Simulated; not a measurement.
In doubt: masses and optical values from hybrid runs of this build are listed as unsure (in some of the runs), which bears on the screening that GW takes from such a start.

The crystal is PtSSe/PtSSe (1T bilayer).

The cell holds 6 atoms: 2 Pt, 2 S and 2 Se. Its edges and angles: a = 3.594 Å, b = 3.594 Å, c = 38.100 Å, α = 90.0°, β = 90.0°, γ = 120.0°. Regions: layer 1 (PtSSe), 3 atoms (1 Pt, 1 S and 1 Se); layer 2 (PtSSe), 3 atoms (1 Pt, 1 S and 1 Se). Vacuum lies along c.

```xyz
6
Lattice="3.5939 0.0000 0.0000 -1.7970 3.1124 0.0000 0.0000 0.0000 38.1000" Properties=species:S:1:pos:R:3
Pt    0.0000    0.0000   16.6761
S     0.0000    2.0749   17.8725
Se    1.7970    1.0375   15.3345
Pt    1.7970    1.0375   21.4238
S     0.0000    0.0000   20.2384
Se    0.0000    2.0749   22.7655
```

The structure was relaxed with PBEsol-D3(BJ). The runs that relaxed it are not among those shown. Spin-orbit coupling is left out unless a run names it.

Gaps computed with an electronic-structure code without a self-energy: HSE06 1.12 eV.

Question: Estimate the G0W0@HSE06 gap with 6×6×1 mesh, 292 empty bands, screening to 45 eV, PAW set soft_1 files.

About 1.73 eV: on its mesh the run moves the gap from 1.44 eV by +0.29 eV. Bands and cutoff are finite, so the gap is not at the basis limit. The miss can reach some tenths of an eV and take either sign; the mesh is an error of its own. The mesh in the plane is coarse for a sheet; gap and any exciton binding can still move on denser ones. The runs have no spin polarisation. For a closed low-spin shell that is the natural state; where a d or f shell is open it is a constraint, and the gap is then not the crystal's own. With d states at the gap, one-shot GW leans hard on its start. The many-body steps are scalar-relativistic: spin-orbit coupling is not in them.

What the underlying runs cost (HSE06, PtSeS, 6 atoms, k-mesh 6×6×1, cutoff 420 eV), all on 8 threads of Arm Neoverse V1, shared host:

| run | empty bands | screening cutoff | frequencies | wall time |
| --- | --- | --- | --- | --- |
| SCF and bands | – | – | – | 2.3 min |
| G0W0 | 292 | 45 eV | contour deformation | 6.7 min |

[Paths, hosts, dates, memory and timing lines, banners, echoed tables and standing remarks are left out of the program output.]

[Logs are printed without paths, hosts, clocks, repeated set-up lines and the standing remarks that a program may print on its own settings, such as how far it seeks lower states.]

[Runs of the session that timed out or met a known fault of the program may be left out.]

[Cells called generated may have been cut or substituted from an entry of the Crystallography Open Database or the Materials Project.]

[Hosts, paths, dates, database ids (printed as entryN), source tags and the programs' standing remarks are cut or masked in the printed files.]
